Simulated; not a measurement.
# Magnetic state of free-standing triangular Fe monolayer from several starts

Does free-standing triangular Fe monolayer prefer parallel or opposed moments?

Program: an electronic-structure code. Level of theory: PBEsol; plane-wave spin-polarised DFT, collinear, PAW, relaxation of atoms; PAW set soft_1. Results are calculated unless marked as measured.

## Step 1: Starting point

The cell holds 1 atom: 1 Fe. Its edges and angles: a = 3.024 Å, b = 3.024 Å, c = 14.000 Å, α = 90.0°, β = 90.0°, γ = 120.0°. model lattice. Vacuum lies along c.

## Step 2: Coarse relaxation

input.yaml

```yaml
crystal:
  lattice:
    - [3.024, 0.0, 0.0]
    - [-1.512, 2.618861, 0.0]
    - [0.0, 0.0, 14.0]
  atoms:
    - { symbol: Fe, position: [0.0, 0.0, 0.5], spin: 2.8 }
magnetization:
  spin_polarized: true
kpoints:
  mp_grid: { grid: [12, 12, 1] }
hamiltonian:
  xc: pbesol
  pseudopotentials: { kind: paw, paw: { folder: soft_1 }, xc_functional: pbe }
scf:
  occupations: { method: fermi_dirac, width: 0.15 }
  lower_state_search: "off"
relax:
  adjacent_minimum: "off"
  f_tol: 0.05
  max_steps: 40
```

Launch:

```sh
$ dft run input.yaml --threads 4 --pin off --max-ram 8192MiB --backend cpu --events-out ev --progress --plain --runs-dir out
```

Numbers of over 12 decimals in the logs are rounded to 6 here.

Output:

```text
Engine: dft, aarch64-unknown-linux-gnu
Pseudopotentials: kind: paw
Pseudopotential: Fe, paw, valence charge 16, recommended cutoff 420 eV (normal), soft_1/Fe.paw
Functional definition: PBEsol
  exchange = pbesol_x
  correlation = pbesol_c
Crystal: 1 atoms, lattice volume = 110.872 Å³
Basis set: ecut = 420 eV, 2147 PW (Γ), exchange–correlation on 48×48×192 points (8 copies of the dense FFT grid, shifted against one another)
Bands: 14, of which v1, the nominal top of the filled ones, is band 8 counted from 1 (7 counted from 0)
Symmetry: 24 space group operations
Space group: P6/mmm (ITA 191), of the structure as read, at distance tolerance 4.8e-5 Å
Magnetic group: BNS 191.233 (UNI 1463), of the structure as read, at distance tolerance 4.8e-5 Å
k-points: 19 of 144
Non-local potential: Fe, projectors of the file, l = 0: 3, l = 1: 2, l = 2: 3, l = 3: 1
PAW form: soft (Blöchl's): semilocal exchange-correlation on the pseudo side does not see the compensation charge
PAW frozen core: Fe, regenerated for the run's functional, and the local potential with it (the file was generated under x = pbe(κ = 0.804, μ = 0.219515), c = pbe(β = 0.066725))
PAW one-centre angular grid: Fe, 590 points (default); XC on 64 Gauss nodes
Initial density: superposition of atomic densities (neutral atoms: chi_scale 0, normalization atom)
Starting moments: Σ|m| = 2.8 μB on 1 of 1 site
Initial wavefunctions: pseudopotential atomic-orbital guess
Functional: x = pbesol(κ = 0.804, μ = 0.123457), c = pbesol(β = 0.046)
SCF iter   1: F=—  HF=-4446.071496 eV  |F-HF|=—  |Δ(HF+E_count)|=         —  Δρ=3.05e-2 (↑3.05e-2 ↓1.88e-2)  dr2=2.21e0  dr2_m=1.90e-1  M=3.062 μB ∫|m|=3.063 μB  β_m=1.00  ethr=3.10e-3  ⟨swp⟩=5.7  Hψ=2828  notcnv=0
preconditioner: auto → LDOS  [metal: Δε(μ)=0.026 eV  Ē_g=7.074 eV  σ=0.150 eV  W_gap=0.04  n_scr=8 (ndim 8)  ℏωp=10.0 eV  f_vac=0.682  D(μ)=3.57/eV (n_scr^D=16)]
spin=Collinear: LDOS preconditioning applied to the charge; magnetization (m = ρ↑ − ρ↓) channel mixes plain (no charge-response kernel on spin).
SCF iter   2: F=—  HF=-4445.896116 eV  |F-HF|=—  |Δ(HF+E_count)|=   1.75e-1  Δρ=1.65e-2 (↑1.65e-2 ↓6.32e-3)  dr2=6.57e-1  dr2_m=6.60e-2  M=3.180 μB ∫|m|=3.200 μB  β_m=1.00  ethr=3.10e-3  ⟨swp⟩=2.3  Hψ=1217  notcnv=0  defer=2
SCF iter   3: F=—  HF=-4445.782701 eV  |F-HF|=—  |Δ(HF+E_count)|=   1.13e-1  Δρ=5.72e-3 (↑5.72e-3 ↓5.26e-3)  dr2=1.10e-1  dr2_m=1.91e-2  M=3.226 μB ∫|m|=3.260 μB  β_m=1.00  ethr=3.10e-3  ⟨swp⟩=2.3  Hψ=759  notcnv=0  defer=2
SCF iter   4: F=—  HF=-4445.804209 eV  |F-HF|=—  |Δ(HF+E_count)|=   2.15e-2  Δρ=4.09e-3 (↑2.94e-3 ↓4.09e-3)  dr2=2.65e-2  dr2_m=4.01e-3  M=3.240 μB ∫|m|=3.290 μB  β_m=1.00  ethr=6.86e-4  ⟨swp⟩=1.6  Hψ=805  notcnv=0  defer=1
SCF iter   5: F=—  HF=-4445.835299 eV  |F-HF|=—  |Δ(HF+E_count)|=   3.11e-2  Δρ=1.69e-3 (↑1.69e-3 ↓1.65e-3)  dr2=2.08e-3  dr2_m=1.80e-3  M=3.248 μB ∫|m|=3.313 μB  β_m=0.30  ethr=1.66e-4  ⟨swp⟩=2.4  Hψ=941  notcnv=0  defer=1
Mixer restart at iter 5: flushing history
spin-set hold released at iteration 5 (site moments contracting): the magnetisation degrees of freedom join the quasi-Newton model from the next iteration; the mixer history was flushed
SCF iter   6: F=—  HF=-4445.856589 eV  |F-HF|=—  |Δ(HF+E_count)|=   2.13e-2  Δρ=1.42e-3 (↑1.27e-3 ↓1.42e-3)  dr2=6.36e-4  dr2_m=1.57e-3  M=3.253 μB ∫|m|=3.322 μB  β_m=0.65  ethr=1.30e-5  ⟨swp⟩=1.9  Hψ=713  notcnv=0  defer=1
SCF iter   7: F=—  HF=-4445.879923 eV  |F-HF|=—  |Δ(HF+E_count)|=   2.33e-2  Δρ=9.46e-4 (↑9.46e-4 ↓4.63e-4)  dr2=4.39e-4  dr2_m=3.51e-4  M=3.257 μB ∫|m|=3.343 μB  β_m=0.69  ethr=3.98e-6  ⟨swp⟩=2.0  Hψ=1030  notcnv=0  defer=1
SCF iter   8: F=—  HF=-4445.880180 eV  |F-HF|=—  |Δ(HF+E_count)|=   2.56e-4  Δρ=6.68e-4 (↑5.74e-5 ↓6.68e-4)  dr2=3.92e-4  dr2_m=1.13e-4  M=3.260 μB ∫|m|=3.350 μB  β_m=0.75  ethr=2.74e-6  ⟨swp⟩=2.4  Hψ=915  notcnv=0  defer=1
SCF iter   9: F=—  HF=-4445.880206 eV  |F-HF|=—  |Δ(HF+E_count)|=   2.60e-5  Δρ=2.79e-4 (↑4.42e-5 ↓2.79e-4)  dr2=7.51e-5  dr2_m=1.55e-5  M=3.259 μB ∫|m|=3.350 μB  β_m=0.71  ethr=2.45e-6  ⟨swp⟩=1.9  Hψ=651  notcnv=0  defer=1
SCF iter  10: F=—  HF=-4445.880214 eV  |F-HF|=—  |Δ(HF+E_count)|=   8.76e-6  Δρ=6.45e-5 (↑3.35e-5 ↓6.45e-5)  dr2=7.22e-6  dr2_m=7.58e-7  M=3.258 μB ∫|m|=3.350 μB  β_m=0.86  ethr=4.69e-7  ⟨swp⟩=1.7  Hψ=622  notcnv=0  defer=1
SCF iter  11: F=—  HF=-4445.880216 eV  |F-HF|=—  |Δ(HF+E_count)|=   1.74e-6  Δρ=1.74e-5 (↑9.99e-6 ↓1.74e-5)  dr2=2.92e-7  dr2_m=8.99e-8  M=3.258 μB ∫|m|=3.350 μB  β_m=0.93  ethr=4.51e-8  ⟨swp⟩=2.4  Hψ=731  notcnv=0  defer=1
SCF iter  12: F=-4445.880216 eV  HF=-4445.880216 eV  |F-HF|=3.27e-8  |Δ(HF+E_count)|=   3.75e-7  Δρ=4.68e-6 (↑2.46e-6 ↓4.68e-6)  dr2=4.36e-8  dr2_m=2.42e-9  M=3.258 μB ∫|m|=3.349 μB  ethr=6.25e-10  ⟨swp⟩=4.6  Hψ=1697  notcnv=0
SCF 1 converged in 12 iterations: F = -4445.880216 eV  dr2 = 4.36e-8
[...]
relax step   1: F+E_penalty+E_count = -4445.88021643 eV  Δ(F+E_penalty+E_count) = +0.000e0 eV  max|allowed force component| = 0.000e0 eV/Å  Δτ_max = 0.0000 Å  (12 SCF iters, accepted)
SCF converged after 12 iterations
Magnetization: 3.2578 μB (9.6289 up, 6.3711 down)
Absolute magnetization: 3.3494 μB (∫|ρ↑−ρ↓|, with the PAW one-centre terms)
Spin contamination: 0.0749 ħ² per cell (⟨S²⟩ above its minimum at these occupations)
Per-site moments (μB) at R_I (Å): [(3.258481, 1.247400)]
Free energy (F): -4445.880216 eV
Harris-Foulkes:  -4445.880216 eV  (|F-HF|=3.27e-8)
Internal energy: -4445.674662 eV  (E = F + TS)
E sigma→0 (E₀):  -4445.777439 eV
Entropy (-TS):   -0.205555 eV (-205.555 meV/atom)
Fermi energy:    -1.571732 eV
--- Per-component energies (eV) ---
  E_band       = -534.742728
  E_kinetic    = 320.743865
  E_local      = -8212.034757  (includes V_loc(G=0)·N_el)
  E_nonlocal   = 299.275801
  E_hartree    = 3760.842706
  E_xc         = -103.459114
  E_vxc        = -133.131782  (∫ρ·V_xc dr)
  E_paw        = -1355.222433  (= ΣΔE_a)
  E_vpaw       = -331.261279  (= ΣTr[D̂ρ^β])
  E_aug_tail   = -0.000981  (compensation charges beyond the density's cutoff)
  E_ewald      = 844.001048
  E_core_change = 0.179202  (= ΣΔE_core)
  E_smearing   = -0.205555  (= −TS)
  E_closure    = 0.000000  (closes the sum)
  Σ components = -4445.880216   (vs F -4445.880216, Δ=0.00e0)
--- Forces (eV/Å), atoms counted from 1 ---
  atom   1  Fe    -0.00000000    -0.00000000     0.00000000
  max |Σ_I F_I| component: 3.23e-27 eV/Å
--- Relaxed structure (1 steps of the walk, 1 accepted, 0 SCFs on fresh bases) ---
  F+E_penalty+E_count = -4445.88021643 eV   max|allowed force component| = 0.000e0 eV/Å
  atoms:
    - { symbol: Fe, position: [0.0, 0.0, 0.500000] }
```

Run time: 1.1 s. Hardware: 4 threads of Arm Neoverse V2, shared host; peak memory 0.35 GiB; 3.7 s of CPU time.

The forces vanish from the start, and no atom moves.

## Step 3: Relaxing the structure

input.yaml, the sections that differ from step 2:

```yaml
crystal:
  lattice:
    - [3.0240001, 0.0, 0.0]
    - [-1.51200005, 2.61886091, 0.0]
    - [0.0, 0.0, 14.0]
  atoms:
    - { symbol: Fe, position: [0.0, 0.0, 0.5], spin: 2.8 }
kpoints:
  mp_grid: { grid: [16, 16, 1] }
relax:
  adjacent_minimum: "off"
  f_tol: 0.01
  max_steps: 60
# magnetization, hamiltonian, scf: as in step 2
```

Output:

```text
[...]
Crystal: 1 atoms, lattice volume = 110.872 Å³
Basis set: ecut = 420 eV, 2147 PW (Γ), exchange–correlation on 48×48×192 points (8 copies of the dense FFT grid, shifted against one another)
Bands: 14, of which v1, the nominal top of the filled ones, is band 8 counted from 1 (7 counted from 0)
Symmetry: 24 space group operations
[...]
k-points: 30 of 256
[...]
Starting moments: Σ|m| = 2.8 μB on 1 of 1 site
[...]
SCF iter   1: F=—  HF=-4446.073582 eV  |F-HF|=—  |Δ(HF+E_count)|=         —  Δρ=3.03e-2 (↑3.03e-2 ↓1.92e-2)  dr2=2.26e0  dr2_m=1.79e-1  M=3.034 μB ∫|m|=3.036 μB  β_m=1.00  ethr=3.10e-3  ⟨swp⟩=5.7  Hψ=4467  notcnv=0
[...]
SCF iter  12: F=-4445.878457 eV  HF=-4445.878457 eV  |F-HF|=3.40e-8  |Δ(HF+E_count)|=   4.04e-7  Δρ=4.85e-6 (↑2.66e-6 ↓4.85e-6)  dr2=4.58e-8  dr2_m=2.75e-9  M=3.277 μB ∫|m|=3.359 μB  ethr=6.25e-10  ⟨swp⟩=4.8  Hψ=2712  notcnv=0
SCF 1 converged in 12 iterations: F = -4445.878457 eV  dr2 = 4.58e-8
[...]
relax step   1: F+E_penalty+E_count = -4445.87845719 eV  Δ(F+E_penalty+E_count) = +0.000e0 eV  max|allowed force component| = 0.000e0 eV/Å  Δτ_max = 0.0000 Å  (12 SCF iters, accepted)
SCF converged after 12 iterations
Magnetization: 3.2767 μB (9.6384 up, 6.3616 down)
Absolute magnetization: 3.3595 μB (∫|ρ↑−ρ↓|, with the PAW one-centre terms)
[...]
Per-site moments (μB) at R_I (Å): [(3.271113, 1.247400)]
Free energy (F): -4445.878457 eV
[...]
Internal energy: -4445.671820 eV  (E = F + TS)
E sigma→0 (E₀):  -4445.775139 eV
Entropy (-TS):   -0.206637 eV (-206.637 meV/atom)
Fermi energy:    -1.575302 eV
[...]
--- Relaxed structure (1 steps of the walk, 1 accepted, 0 SCFs on fresh bases) ---
  F+E_penalty+E_count = -4445.87845719 eV   max|allowed force component| = 0.000e0 eV/Å
  atoms:
    - { symbol: Fe, position: [0.0, 0.0, 0.5] }
```

The job ended after 1.6 s (4 threads; peak memory 0.38 GiB).

The forces vanish from the start, and no atom moves.

## Step 4: Run 1 (ferro +)

A self-consistent run from these starting moments shows which magnetic state they lead to.

All moments start parallel, the simplest order.

Edit input.yaml of step 3 so:

```diff
@@ -17,5 +17,6 @@
   lower_state_search: "off"
-relax:
-  adjacent_minimum: "off"
-  f_tol: 0.01
-  max_steps: 60
+checkpoint:
+  write: ground.run
+  compress: false
+  write_wavefunctions: false
+  write_every: 100000
```

Output:

```text
[...]
Crystal: 1 atoms, lattice volume = 110.872 Å³
Basis set: ecut = 420 eV, 2147 PW (Γ)
Bands: 14, of which v1, the nominal top of the filled ones, is band 8 counted from 1 (7 counted from 0)
Symmetry: 24 space group operations
[...]
k-points: 30 of 256
[...]
Starting moments: Σ|m| = 2.8 μB on 1 of 1 site
[...]
SCF iter   1: F=—  HF=-4446.073575 eV  |F-HF|=—  |Δ(HF+E_count)|=         —  Δρ=3.03e-2 (↑3.03e-2 ↓1.92e-2)  dr2=2.26e0  dr2_m=1.79e-1  M=3.034 μB ∫|m|=3.036 μB  β_m=1.00  ethr=3.10e-3  ⟨swp⟩=5.7  Hψ=4467  notcnv=0
[...]
SCF iter  12: F=-4445.878455 eV  HF=-4445.878455 eV  |F-HF|=3.45e-8  |Δ(HF+E_count)|=   3.99e-7  Δρ=4.83e-6 (↑2.76e-6 ↓4.83e-6)  dr2=4.70e-8  dr2_m=2.58e-9  M=3.277 μB ∫|m|=3.360 μB  ethr=6.25e-10  ⟨swp⟩=3.0  Hψ=1859  notcnv=0
SCF 1 converged in 12 iterations: F = -4445.878455 eV  dr2 = 4.70e-8
[...]
SCF converged after 12 iterations
Magnetization: 3.2767 μB (9.6384 up, 6.3616 down)
Absolute magnetization: 3.3595 μB (∫|ρ↑−ρ↓|, with the PAW one-centre terms)
[...]
Per-site moments (μB) at R_I (Å): [(3.271116, 1.247400)]
Free energy (F): -4445.878455 eV
[...]
Internal energy: -4445.671817 eV  (E = F + TS)
E sigma→0 (E₀):  -4445.775136 eV
Entropy (-TS):   -0.206637 eV (-206.637 meV/atom)
Fermi energy:    -1.575370 eV
[...]
```

Elapsed: 1.5 s, on 4 threads; peak memory 0.36 GiB.

Reading the cycles: dr2 is the Hartree energy of the density residual (eV), the measure of convergence; HF is the Harris–Foulkes estimate of the energy, which meets the free energy F at convergence.

Site moment by atom:

```csv
atom,site moment (μB)
Fe1,3.27
```

The run ends ferromagnetic, with moments up to 3.27 μB.

## Step 5: Start 2: antiferro q=(0,1/2,0) +−

Wavevectors q are in fractions of the reciprocal vectors of the first cell as typed.

Opposed moments come next; the k mesh has the same density, so that energies compare.

The cell is doubled to 2 atoms to hold this order.

input.yaml, the sections that differ from step 4:

```yaml
crystal:
  lattice:
    - [3.0240001, 0.0, 0.0]
    - [-3.0240001, 5.23772182, 0.0]
    - [0.0, 0.0, 14.0]
  atoms:
    - { symbol: Fe, position: [0.0, 0.0, 0.5], spin: 2.8 }
    - { symbol: Fe, position: [0.0, 0.5, 0.5], spin: -2.8 }
kpoints:
  mp_grid: { grid: [16, 8, 1] }
# magnetization, hamiltonian, scf, checkpoint: as in step 4
```

Output:

```text
band count auto-derived: 24 (N_el = 32.0; filled up to band 16; 23 by the electrons, moments and atoms)
[...]
Crystal: 2 atoms, lattice volume = 221.744 Å³
Basis set: ecut = 420 eV, 4329 PW (Γ)
Bands: 24, of which v1, the nominal top of the filled ones, is band 16 counted from 1 (15 counted from 0)
Symmetry: 8 space group operations
[...]
k-points: 41 of 128
[...]
Starting moments: Σ|m| = 5.6 μB on 2 of 2 sites
Starting magnetic order: antiferromagnet; a translation exchanges its spin sublattices: spin-degenerate at every k-point
[...]
the translation (0, 0.5, 0) carries every atom to within crystal.symmetry.tolerance of an atom of its element with the starting moment reversed, but both spin channels are solved: the dense FFT box has an odd point count along it
SCF iter   1: F=—  HF=-8891.952492 eV  |F-HF|=—  |Δ(HF+E_count)|=         —  Δρ=2.52e-2 (↑2.52e-2 ↓2.52e-2)  dr2=4.55e0  dr2_m=3.32e-1  M=-0.000 μB ∫|m|=6.123 μB  β_m=1.00  ethr=3.10e-3  ⟨swp⟩=6.3  Hψ=9307  notcnv=0
[...]
SCF iter  20: F=-8891.534174 eV  HF=-8891.534174 eV  |F-HF|=4.05e-8  |Δ(HF+E_count)|=   8.56e-8  Δρ=4.34e-6 (↑2.89e-6 ↓4.34e-6)  dr2=5.80e-8  dr2_m=1.11e-8  M=-0.000 μB ∫|m|=6.852 μB  ethr=3.13e-10  ⟨swp⟩=1.0  Hψ=5087  notcnv=0
SCF 1 converged in 20 iterations: F = -8891.534174 eV  dr2 = 5.80e-8
[...]
SCF converged after 20 iterations
Magnetization: -0.0001 μB (15.9999 up, 16.0001 down)
Absolute magnetization: 6.8523 μB (∫|ρ↑−ρ↓|, with the PAW one-centre terms)
[...]
Per-site moments (μB) at R_I (Å): [(3.291208, 1.24740004125), (-3.291305, 1.24740004125)]
Free energy (F): -8891.534174 eV
[...]
Internal energy: -8891.006690 eV  (E = F + TS)
E sigma→0 (E₀):  -8891.270432 eV
Entropy (-TS):   -0.527484 eV (-263.742 meV/atom)
Fermi energy:    -1.532257 eV
[...]
```

Elapsed: 7.4 s, on 4 threads; peak memory 0.68 GiB.

Site moment by atom:

```csv
atom,site moment (μB)
Fe1,3.29
Fe2,-3.29
```

The run ends antiferromagnetic, with moments up to 3.29 μB, 111 meV an atom above the first run in free energy.

## Step 6: The states side by side

Lowest of the starts tried; no proof of the ground state. Ranking, by row:

```csv
typed order,final state,order kept,energy over the lowest (meV an atom),energy (meV a magnetic atom),largest moment (μB),net moment (μB a cell),atoms
ferro +,ferromagnetic,yes,0,0,3.271,3.277,1
"antiferro q=(0,1/2,0) +-",antiferromagnetic,yes,111.4,111.4,3.291,0,2
```

## Step 7: Results

| Property | Result |
| --- | --- |
| lowest state found | ferromagnetic (typed ferro +) |
| largest site moment in that state | 3.27 μB |
| net moment a cell in that state | 3.28 μB |
| next state | antiferromagnetic, 111 meV a magnetic atom higher |

What this shows: Of the runs that finished, the ferromagnetic state from the start «ferro +» lies lowest, with moments up to 3.27 μB, 111 meV a magnetic atom below the next, an antiferromagnetic state. The moments on Fe change by no more than 1 % between the orders, so they keep their size. These are free energies at a smearing of 0.15 eV; extrapolated to zero width the step to the next state is 140 meV a magnetic atom.

Caveats: Only free energies at a smearing of 0.15 eV are compared; with states at the Fermi level the differences shift at zero width. Only 2 distinct collinear end states were compared; further patterns, canted and longer-period orders are not in the ranking. The program's own search for lower states was off in the run that this rests on.

[Logs and program files are shortened in this print: banners, set-up blocks, solver, clock and traceback lines can be left out without a mark of their own.]

[Logs are printed without paths, hosts, clocks, repeated set-up lines and the standing remarks that a program may print on its own settings, such as how far it seeks lower states.]

[Hosts, paths, dates, database ids (printed as entryN), source tags and the programs' standing remarks are cut or masked in the printed files.]

[Where a cell is said to come from a database of computed structures, the database is the Materials Project.]
